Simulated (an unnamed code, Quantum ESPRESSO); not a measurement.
# Complex bands of CdF2, fluorite type, lattice constant set to 5.378 Å, part 2 of 4

How good a tunnel barrier is CdF2, fluorite type, lattice constant set to 5.378 Å?

Quantum ESPRESSO 7.5; plane-wave DFT, LDA, GBRV ultrasoft pseudopotentials; cross-check by the unnamed code with PAW datasets.

So far. Step 2 (Self-consistent run): The run needed 9 iterations to bring the estimated error under 1e-09 Ry.

## (3) Complex bands with pwcond.x

Level of this step: complex band structure by pwcond; plane-wave DFT, LDA, GBRV ultrasoft pseudopotentials (Quantum ESPRESSO).

ikind = 0 solves one period of the crystal for all kz, real and complex, at each energy and k across. ewind and epsproj trim the two-dimensional plane-wave basis; nz1 sets the subslabs.

Contents of cbs.in:

```
&inputcond
  outdir = './out'
  prefixl = 'scf'
  band_file = 'cbs'
  ikind = 0
  ewind = 4.0
  epsproj = 1e-05
  nz1 = 7
  energy0 = 9.9
  denergy = -0.3
/
4
  0.00000000 0.00000000 1.00000000
  0.50000000 0.00000000 1.00000000
  0.50000000 0.50000000 1.00000000
  0.25000000 0.00000000 1.00000000
41
```

Started as:

```console
$ OMP_NUM_THREADS=1 mpirun -n 2 pwcond.x -in cbs.in > cbs.out
```

Output:

```text
[banner, memory and clock lines left out]
Program PWCOND v.7.5 starts

          URL

     ./out/scf.save/

     IMPORTANT: XC functional enforced from input :
     Exchange-correlation= PZ
                           (   1   1   0   0   0   0   0)
     Any further DFT definition will be discarded
     Please, verify this is what you really want

     Check: negative core charge=   -0.000002

     negative rho (up, down):  3.989E-02 0.000E+00
     Reading collected, re-writing distributed wavefunctions

===== INPUT FILE containing the left lead =====

     GEOMETRY:

     lattice parameter (alat)  =       7.1863  a.u.
     the volume                =     524.8425 (a.u.)^3
     the cross section         =      51.6427 (a.u.)^2
     l of the unit cell        =       1.4142 (alat)
     number of atoms/cell      =            6
     number of atomic types    =            2

     crystal axes: (cart. coord. in units of alat)
               a(1) = (  1.0000  0.0000  0.0000 )
               a(2) = (  0.0000  1.0000  0.0000 )
               a(3) = (  0.0000  0.0000  1.4142 )

   Cartesian axes

     site n.     atom                  positions (alat units)
          1        Cd     tau(  1)=(  0.0000  0.0000  1.4142  )
          2        F      tau(  2)=(  0.5000  0.0000  0.3536  )
          3        F      tau(  3)=(  0.0000  0.5000  0.3536  )
          4        Cd     tau(  4)=(  0.5000  0.5000  0.7071  )
          5        F      tau(  5)=(  0.5000  0.0000  1.0607  )
          6        F      tau(  6)=(  0.0000  0.5000  1.0607  )

     nr1s                      =           30
     nr2s                      =           30
     nr3s                      =           45
     nr1sx                     =           30
     nr2sx                     =           30
     nr3sx                     =           45
     nr1                       =           36
     nr2                       =           36
     nr3                       =           45
     nr1x                      =           36
     nr2x                      =           36
     nr3x                      =           45

 _______________________________
  Radii of nonlocal spheres:

     type       ibeta     ang. mom.          radius (alat units)
       Cd         1         0                    0.3268
       Cd         2         0                    0.3268
       Cd         3         1                    0.3268
       Cd         4         1                    0.3268
       Cd         5         2                    0.3268
       Cd         6         2                    0.3268
       F          1         0                    0.1965
       F          2         0                    0.1965
       F          3         1                    0.1965
       F          4         1                    0.1965
----- General information -----

----- Complex band structure calculation -----

     nrx                       =           30
     nry                       =           30
     nz1                       =            7

     energy0               =         9.9E+00
     denergy               =        -3.0E-01
     nenergy               =         41
     ecut2d                =         4.0E+01
     ewind                 =         4.0E+00
     epsproj               =         1.0E-05

     number of k_|| points=    4
                       cryst. coord.
        k(    1) = (   0.0000000   0.0000000), wk =   0.2500000
        k(    2) = (   0.5000000   0.0000000), wk =   0.2500000
        k(    3) = (   0.5000000   0.5000000), wk =   0.2500000
        k(    4) = (   0.2500000   0.0000000), wk =   0.2500000
----- Information about left lead -----

     nocros                   =           18
     noins                    =           50
     norb                     =           86
     norbf                    =           86
     nrz                      =           45

      iorb      type   ibeta   ang. mom.   m       position (alat)
        1        1       1        0        1   taunew(   1)=(  0.0000  0.0000  0.0000)
        2        1       2        0        1   taunew(   2)=(  0.0000  0.0000  0.0000)
        3        1       3        1        1   taunew(   3)=(  0.0000  0.0000  0.0000)
        4        1       3        1        2   taunew(   4)=(  0.0000  0.0000  0.0000)
        5        1       3        1        3   taunew(   5)=(  0.0000  0.0000  0.0000)
        6        1       4        1        1   taunew(   6)=(  0.0000  0.0000  0.0000)
        7        1       4        1        2   taunew(   7)=(  0.0000  0.0000  0.0000)
        8        1       4        1        3   taunew(   8)=(  0.0000  0.0000  0.0000)
        9        1       5        2        1   taunew(   9)=(  0.0000  0.0000  0.0000)
       10        1       5        2        2   taunew(  10)=(  0.0000  0.0000  0.0000)
       11        1       5        2        3   taunew(  11)=(  0.0000  0.0000  0.0000)
       12        1       5        2        4   taunew(  12)=(  0.0000  0.0000  0.0000)
       13        1       5        2        5   taunew(  13)=(  0.0000  0.0000  0.0000)
       14        1       6        2        1   taunew(  14)=(  0.0000  0.0000  0.0000)
       15        1       6        2        2   taunew(  15)=(  0.0000  0.0000  0.0000)
       16        1       6        2        3   taunew(  16)=(  0.0000  0.0000  0.0000)
       17        1       6        2        4   taunew(  17)=(  0.0000  0.0000  0.0000)
       18        1       6        2        5   taunew(  18)=(  0.0000  0.0000  0.0000)
       19        2       1        0        1   taunew(  19)=(  0.5000  0.0000  0.3536)
       20        2       2        0        1   taunew(  20)=(  0.5000  0.0000  0.3536)
       21        2       3        1        1   taunew(  21)=(  0.5000  0.0000  0.3536)
       22        2       3        1        2   taunew(  22)=(  0.5000  0.0000  0.3536)
       23        2       3        1        3   taunew(  23)=(  0.5000  0.0000  0.3536)
       24        2       4        1        1   taunew(  24)=(  0.5000  0.0000  0.3536)
       25        2       4        1        2   taunew(  25)=(  0.5000  0.0000  0.3536)
       26        2       4        1        3   taunew(  26)=(  0.5000  0.0000  0.3536)
       27        2       1        0        1   taunew(  27)=(  0.0000  0.5000  0.3536)
       28        2       2        0        1   taunew(  28)=(  0.0000  0.5000  0.3536)
       29        2       3        1        1   taunew(  29)=(  0.0000  0.5000  0.3536)
       30        2       3        1        2   taunew(  30)=(  0.0000  0.5000  0.3536)
       31        2       3        1        3   taunew(  31)=(  0.0000  0.5000  0.3536)
       32        2       4        1        1   taunew(  32)=(  0.0000  0.5000  0.3536)
       33        2       4        1        2   taunew(  33)=(  0.0000  0.5000  0.3536)
       34        2       4        1        3   taunew(  34)=(  0.0000  0.5000  0.3536)
       35        1       1        0        1   taunew(  35)=(  0.5000  0.5000  0.7071)
       36        1       2        0        1   taunew(  36)=(  0.5000  0.5000  0.7071)
       37        1       3        1        1   taunew(  37)=(  0.5000  0.5000  0.7071)
       38        1       3        1        2   taunew(  38)=(  0.5000  0.5000  0.7071)
       39        1       3        1        3   taunew(  39)=(  0.5000  0.5000  0.7071)
       40        1       4        1        1   taunew(  40)=(  0.5000  0.5000  0.7071)
       41        1       4        1        2   taunew(  41)=(  0.5000  0.5000  0.7071)
       42        1       4        1        3   taunew(  42)=(  0.5000  0.5000  0.7071)
       43        1       5        2        1   taunew(  43)=(  0.5000  0.5000  0.7071)
       44        1       5        2        2   taunew(  44)=(  0.5000  0.5000  0.7071)
       45        1       5        2        3   taunew(  45)=(  0.5000  0.5000  0.7071)
       46        1       5        2        4   taunew(  46)=(  0.5000  0.5000  0.7071)
       47        1       5        2        5   taunew(  47)=(  0.5000  0.5000  0.7071)
       48        1       6        2        1   taunew(  48)=(  0.5000  0.5000  0.7071)
       49        1       6        2        2   taunew(  49)=(  0.5000  0.5000  0.7071)
       50        1       6        2        3   taunew(  50)=(  0.5000  0.5000  0.7071)
       51        1       6        2        4   taunew(  51)=(  0.5000  0.5000  0.7071)
       52        1       6        2        5   taunew(  52)=(  0.5000  0.5000  0.7071)
       53        2       1        0        1   taunew(  53)=(  0.5000  0.0000  1.0607)
       54        2       2        0        1   taunew(  54)=(  0.5000  0.0000  1.0607)
       55        2       3        1        1   taunew(  55)=(  0.5000  0.0000  1.0607)
       56        2       3        1        2   taunew(  56)=(  0.5000  0.0000  1.0607)
       57        2       3        1        3   taunew(  57)=(  0.5000  0.0000  1.0607)
       58        2       4        1        1   taunew(  58)=(  0.5000  0.0000  1.0607)
       59        2       4        1        2   taunew(  59)=(  0.5000  0.0000  1.0607)
       60        2       4        1        3   taunew(  60)=(  0.5000  0.0000  1.0607)
       61        2       1        0        1   taunew(  61)=(  0.0000  0.5000  1.0607)
       62        2       2        0        1   taunew(  62)=(  0.0000  0.5000  1.0607)
       63        2       3        1        1   taunew(  63)=(  0.0000  0.5000  1.0607)
       64        2       3        1        2   taunew(  64)=(  0.0000  0.5000  1.0607)
       65        2       3        1        3   taunew(  65)=(  0.0000  0.5000  1.0607)
       66        2       4        1        1   taunew(  66)=(  0.0000  0.5000  1.0607)
       67        2       4        1        2   taunew(  67)=(  0.0000  0.5000  1.0607)
       68        2       4        1        3   taunew(  68)=(  0.0000  0.5000  1.0607)
       69        1       1        0        1   taunew(  69)=(  0.0000  0.0000  1.4142)
       70        1       2        0        1   taunew(  70)=(  0.0000  0.0000  1.4142)
       71        1       3        1        1   taunew(  71)=(  0.0000  0.0000  1.4142)
       72        1       3        1        2   taunew(  72)=(  0.0000  0.0000  1.4142)
       73        1       3        1        3   taunew(  73)=(  0.0000  0.0000  1.4142)
       74        1       4        1        1   taunew(  74)=(  0.0000  0.0000  1.4142)
       75        1       4        1        2   taunew(  75)=(  0.0000  0.0000  1.4142)
       76        1       4        1        3   taunew(  76)=(  0.0000  0.0000  1.4142)
       77        1       5        2        1   taunew(  77)=(  0.0000  0.0000  1.4142)
       78        1       5        2        2   taunew(  78)=(  0.0000  0.0000  1.4142)
       79        1       5        2        3   taunew(  79)=(  0.0000  0.0000  1.4142)
       80        1       5        2        4   taunew(  80)=(  0.0000  0.0000  1.4142)
       81        1       5        2        5   taunew(  81)=(  0.0000  0.0000  1.4142)
       82        1       6        2        1   taunew(  82)=(  0.0000  0.0000  1.4142)
       83        1       6        2        2   taunew(  83)=(  0.0000  0.0000  1.4142)
       84        1       6        2        3   taunew(  84)=(  0.0000  0.0000  1.4142)
       85        1       6        2        4   taunew(  85)=(  0.0000  0.0000  1.4142)
       86        1       6        2        5   taunew(  86)=(  0.0000  0.0000  1.4142)
 ngper, shell number =          169          26
 ngper, n2d =          169         118
---  E-Ef =    9.9000000  k =    0.0000000   0.0000000
---  ie =          1  ik =          1
 Nchannels of the left tip =            1
 Right moving states:
   k1(2pi/a)   k2(2pi/a)   E-Ef (eV)
   0.4035016   0.0000000   9.9000000
 Left moving states:
   k1(2pi/a)   k2(2pi/a)   E-Ef (eV)
  -0.4035016   0.0000000   9.9000000

---  E-Ef =    9.6000000  k =    0.0000000   0.0000000
---  ie =          2  ik =          1
 Nchannels of the left tip =            1
 Right moving states:
   k1(2pi/a)   k2(2pi/a)   E-Ef (eV)
   0.2886413   0.0000000   9.6000000
 Left moving states:
   k1(2pi/a)   k2(2pi/a)   E-Ef (eV)
  -0.2886413   0.0000000   9.6000000
[... further energies and points left out ...]
---  E-Ef =   -1.8000000  k =    0.2500000   0.0000000
---  ie =         40  ik =          4
 Nchannels of the left tip =            2
 Right moving states:
   k1(2pi/a)   k2(2pi/a)   E-Ef (eV)
  -0.4451179   0.0000000  -1.8000000
  -0.4468479   0.0000000  -1.8000000
 Left moving states:
   k1(2pi/a)   k2(2pi/a)   E-Ef (eV)
   0.4451179   0.0000000  -1.8000000
   0.4468479   0.0000000  -1.8000000

---  E-Ef =   -2.1000000  k =    0.2500000   0.0000000
---  ie =         41  ik =          4
 Nchannels of the left tip =            3
 Right moving states:
   k1(2pi/a)   k2(2pi/a)   E-Ef (eV)
  -0.0856600  -0.0000000  -2.1000000
   0.4167635   0.0000000  -2.1000000
   0.4190593  -0.0000000  -2.1000000
 Left moving states:
   k1(2pi/a)   k2(2pi/a)   E-Ef (eV)
   0.0856600  -0.0000000  -2.1000000
  -0.4167635   0.0000000  -2.1000000
  -0.4190593   0.0000000  -2.1000000

Note: The following floating-point exceptions are signalling: IEEE_UNDERFLOW_FLAG IEEE_DENORMAL
Note: The following floating-point exceptions are signalling: IEEE_UNDERFLOW_FLAG IEEE_DENORMAL
```

This step gave:

- peak of the smallest κ at the zone centre: 0.306 Å⁻¹
- energy of the peak at the zone centre: 0.9 eV
- peak of the smallest κ at (1/2, 0): 0.631 Å⁻¹
- peak of the smallest κ at (1/2, 1/2): 0.565 Å⁻¹
- peak of the smallest κ at (1/4, 0): 0.418 Å⁻¹

K across = (0, 0) in the cell's reciprocal vectors; values within 0.0025 1/Å of each other count once, columns are sorted by size at each energy, a dash where no further value was kept. Table of Im kz of the slowest decaying states by energy, zero at the highest filled level of the SCF mesh:

| energy (eV) | decay 1 (Å⁻¹) | decay 2 (Å⁻¹) | decay 3 (Å⁻¹) |
| --- | --- | --- | --- |
| -2.10 | 0.614 | 1.00 | 1.11 |
| -1.50 | 0.645 | 0.833 | 1.14 |
| -0.90 | 0.125 | 0.302 | 0.46 |
| -0.30 | 0.251 | 0.329 | 1.04 |
| 0.00 | 0.279 | 0.313 | 0.449 |
| 0.30 | 0.297 | 0.521 | 0.596 |
| 0.90 | 0.306 | 0.62 | 0.841 |
| 1.20 | 0.3 | 0.658 | 0.917 |
| 1.80 | 0.264 | 0.717 | 0.989 |
| 2.40 | 0.18 | 0.76 | 0.991 |
| 3.00 | 0.792 | 0.995 | 1.14 |
| 3.60 | 0.815 | 0.998 | 1.13 |
| 4.20 | 0.83 | 1 | 1.13 |
| 4.80 | 0.839 | 1.00 | 1.12 |
| 5.40 | 0.841 | 1 | 1.12 |
| 6.00 | 0.838 | 0.998 | 1.11 |
| 6.60 | 0.829 | 0.994 | 1.10 |
| 6.90 | 0.823 | 0.991 | 1.10 |
| 7.50 | 0.806 | 0.984 | 1.08 |
| 8.10 | 0.139 | 0.707 | 0.782 |
| 8.70 | 0.215 | 0.458 | 0.752 |
| 9.30 | 0.149 | 0.713 | 0.954 |
| 9.90 | 0.204 | 0.665 | 0.94 |

K across = (0, 0) in the cell's reciprocal vectors. The Re kz of states that move upwards by energy, zero at the highest filled level of the SCF mesh:

| energy (eV) | channel 1 (Å⁻¹) | channel 2 (Å⁻¹) | channel 3 (Å⁻¹) |
| --- | --- | --- | --- |
| -2.10 | -0.433 | 0.509 | 0.509 |
| -1.80 | -0.546 | -0.546 | -0.340 |
| -1.20 | -0.250 | -0.250 | -0.135 |
| -0.90 | - | - | - |
| -0.30 | -0.558 | -0.558 | - |
| 0.00 | - | - | - |
| 0.30 | - | - | - |
| 0.90 | - | - | - |
| 1.20 | - | - | - |
| 1.50 | - | - | - |
| 2.10 | - | - | - |
| 2.40 | - | - | - |
| 3.00 | 0.150 | - | - |
| 3.30 | 0.238 | - | - |
| 3.60 | 0.308 | - | - |
| 4.20 | 0.430 | - | - |
| 4.50 | 0.487 | - | - |
| 4.80 | 0.542 | - | - |
| 5.40 | -0.521 | - | - |
| 5.70 | -0.469 | - | - |
| 6.30 | -0.366 | - | - |
| 6.60 | -0.313 | - | - |
| 6.90 | -0.259 | - | - |
| 7.50 | -0.129 | - | - |
| 7.80 | - | - | - |
| 8.10 | - | - | - |
| 8.70 | - | - | - |
| 9.00 | - | - | - |
| 9.60 | 0.337 | - | - |
| 9.90 | 0.471 | - | - |

K across = (1/2, 0) in the cell's reciprocal vectors; values within 0.0025 1/Å of each other count once, columns are sorted by size at each energy, a dash where no further value was kept. Table of Im kz of the slowest decaying states by energy, zero at the highest filled level of the SCF mesh:

| energy (eV) | decay 1 (Å⁻¹) | decay 2 (Å⁻¹) | decay 3 (Å⁻¹) |
| --- | --- | --- | --- |
| -2.10 | 0.173 | 0.342 | 1.33 |
| -1.80 | 0.116 | 0.174 | 0.186 |
| -1.50 | 0.184 | 0.189 | 0.506 |
| -1.20 | 0.316 | 0.636 | 0.643 |
| -0.90 | 0.364 | 0.726 | 0.735 |
| -0.60 | 0.352 | 0.808 | 0.83 |
| -0.30 | 0.291 | 0.307 | 0.322 |
| 0.00 | 0.431 | 0.434 | 0.573 |
| 0.30 | 0.485 | 0.711 | 0.716 |
| 0.60 | 0.522 | 0.814 | 0.819 |
| 0.90 | 0.551 | 0.902 | 0.906 |
| 1.20 | 0.574 | 0.979 | 0.983 |
| 1.50 | 0.592 | 1.00 | - |
| 1.80 | 0.606 | 1.02 | - |
| 2.10 | 0.617 | 1.04 | 1.15 |
| 2.40 | 0.624 | 1.06 | 1.17 |
| 2.70 | 0.629 | 1.07 | 1.18 |
| 3.00 | 0.631 | 1.08 | 1.17 |
| 3.30 | 0.63 | 1.09 | 1.16 |
| 3.60 | 0.625 | 1.10 | 1.15 |
| 4.20 | 0.606 | 1.11 | - |
| 4.50 | 0.59 | 1.10 | 1.11 |
| 4.80 | 0.569 | 1.08 | 1.12 |
| 5.10 | 0.54 | 1.06 | 1.12 |
| 5.40 | 0.502 | 1.04 | 1.12 |
| 5.70 | 0.45 | 1.03 | 1.12 |
| 6.00 | 0.376 | 1.01 | 1.12 |
| 6.30 | 0.253 | 1.00 | 1.12 |
| 6.60 | 0.997 | 1.12 | 1.26 |
| 6.90 | 0.994 | 1.12 | 1.25 |
| 7.20 | 0.215 | 0.996 | 1.12 |
| 7.50 | 0.27 | 1.00 | 1.11 |
| 8.10 | 0.26 | 1.03 | 1.10 |
| 8.40 | 0.211 | 1.05 | 1.10 |
| 8.70 | 0.104 | 1.07 | 1.09 |
| 9.00 | 1.08 | 1.09 | 1.11 |
| 9.30 | 1.07 | 1.09 | 1.12 |
| 9.60 | 1.06 | 1.14 | 1.44 |
| 9.90 | 1.04 | 1.05 | 1.16 |

K across = (1/2, 1/2) in the cell's reciprocal vectors; values within 0.0025 1/Å of each other count once, columns are sorted by size at each energy, a dash where no further value was kept. Im kz of the slowest decaying states against energy, zero at the highest filled level of the SCF mesh:

| energy (eV) | decay 1 (Å⁻¹) | decay 2 (Å⁻¹) | decay 3 (Å⁻¹) |
| --- | --- | --- | --- |
| -2.10 | 0.555 | 0.563 | 0.967 |
| -1.50 | 0.828 | 0.842 | 0.853 |
| -0.90 | 0.534 | 1.10 | - |
| -0.30 | 0.333 | 1.15 | 1.61 |
| 0.00 | 0.121 | 1.17 | 1.60 |
| 0.30 | 0.246 | 0.594 | 1.20 |
| 0.90 | 0.37 | 0.88 | 1.12 |
| 1.20 | 0.411 | 0.966 | 1.09 |
| 1.80 | 0.472 | 1.04 | 1.09 |
| 2.40 | 0.513 | 1.02 | 1.19 |
| 3.00 | 0.54 | 0.993 | 1.26 |
| 3.60 | 0.557 | 0.97 | 1.31 |
| 4.20 | 0.564 | 0.945 | 1.36 |
| 4.80 | 0.563 | 0.915 | 1.40 |
| 5.40 | 0.553 | 0.879 | 1.39 |
| 6.00 | 0.535 | 0.832 | 1.31 |
| 6.60 | 0.507 | 0.763 | 1.24 |
| 6.90 | 0.489 | 0.714 | 1.20 |
| 7.50 | 0.442 | 0.513 | 1.12 |
| 8.10 | 0.378 | 0.53 | 0.533 |
| 8.70 | 0.282 | 0.727 | 0.951 |
| 9.30 | 0.076 | 0.749 | 0.927 |
| 9.90 | 0.642 | 0.976 | - |

K across = (1/4, 0) in the cell's reciprocal vectors; values within 0.0025 1/Å of each other count once, columns are sorted by size at each energy, a dash where no further value was kept. The Im kz of the slowest decaying states by energy, zero at the highest filled level of the SCF mesh:

| energy (eV) | decay 1 (Å⁻¹) | decay 2 (Å⁻¹) | decay 3 (Å⁻¹) |
| --- | --- | --- | --- |
| -2.10 | 0.376 | 0.655 | 1.19 |
| -1.80 | 0.384 | 0.429 | 1.2 |
| -1.50 | 0.28 | 0.431 | 1.08 |
| -1.20 | 0.137 | 0.364 | 0.398 |
| -0.90 | 0.259 | 0.431 | 0.473 |
| -0.60 | 0.133 | 0.309 | 0.448 |
| -0.30 | 0.258 | 0.335 | 0.438 |
| 0.00 | 0.339 | 0.467 | 0.516 |
| 0.30 | 0.368 | 0.564 | 0.615 |
| 0.60 | 0.39 | 0.629 | 0.666 |
| 0.90 | 0.405 | 0.678 | 0.707 |
| 1.20 | 0.414 | 0.715 | 0.742 |
| 1.50 | 0.418 | 0.745 | 0.771 |
| 1.80 | 0.416 | 0.77 | 0.797 |
| 2.10 | 0.409 | 0.79 | 0.819 |
| 2.40 | 0.397 | 0.807 | 0.837 |
| 2.70 | 0.377 | 0.822 | 0.854 |
| 3.00 | 0.351 | 0.834 | 0.868 |
| 3.30 | 0.314 | 0.843 | 0.88 |
| 3.60 | 0.264 | 0.851 | 0.89 |
| 4.20 | 0.863 | 0.905 | 0.957 |
| 4.50 | 0.867 | 0.91 | 0.96 |
| 4.80 | 0.869 | 0.914 | 0.962 |
| 5.10 | 0.869 | 0.916 | 0.964 |
| 5.40 | 0.869 | 0.917 | 0.965 |
| 5.70 | 0.867 | 0.917 | 0.965 |
| 6.00 | 0.862 | 0.915 | 0.964 |
| 6.30 | 0.856 | 0.913 | 0.962 |
| 6.60 | 0.847 | 0.909 | 0.96 |
| 6.90 | 0.833 | 0.904 | 0.957 |
| 7.20 | 0.812 | 0.897 | 0.954 |
| 7.50 | 0.778 | 0.89 | 0.95 |
| 8.10 | 0.264 | 0.606 | 0.871 |
| 8.40 | 0.414 | 0.859 | 0.935 |
| 8.70 | 0.37 | 0.846 | 0.929 |
| 9.00 | 0.308 | 0.831 | 0.913 |
| 9.30 | 0.215 | 0.815 | 0.891 |
| 9.60 | 0.796 | 0.872 | 0.91 |
| 9.90 | 0.776 | 0.854 | 0.902 |

[end of part 2 of 4]

[Logs are printed without paths, hosts, clocks, repeated set-up lines and the standing remarks that a program may print on its own settings, such as how far it seeks lower states.]

[Hosts, paths, dates, database ids (printed as entryN), source tags and the programs' standing remarks are cut or masked in the printed files.]

[Maps of the electrostatic potential energy from the unnamed code leave out the sawtooth potential of an applied field or a dipole correction, so their vacuum need not be flat; planar profiles and work functions include it.]
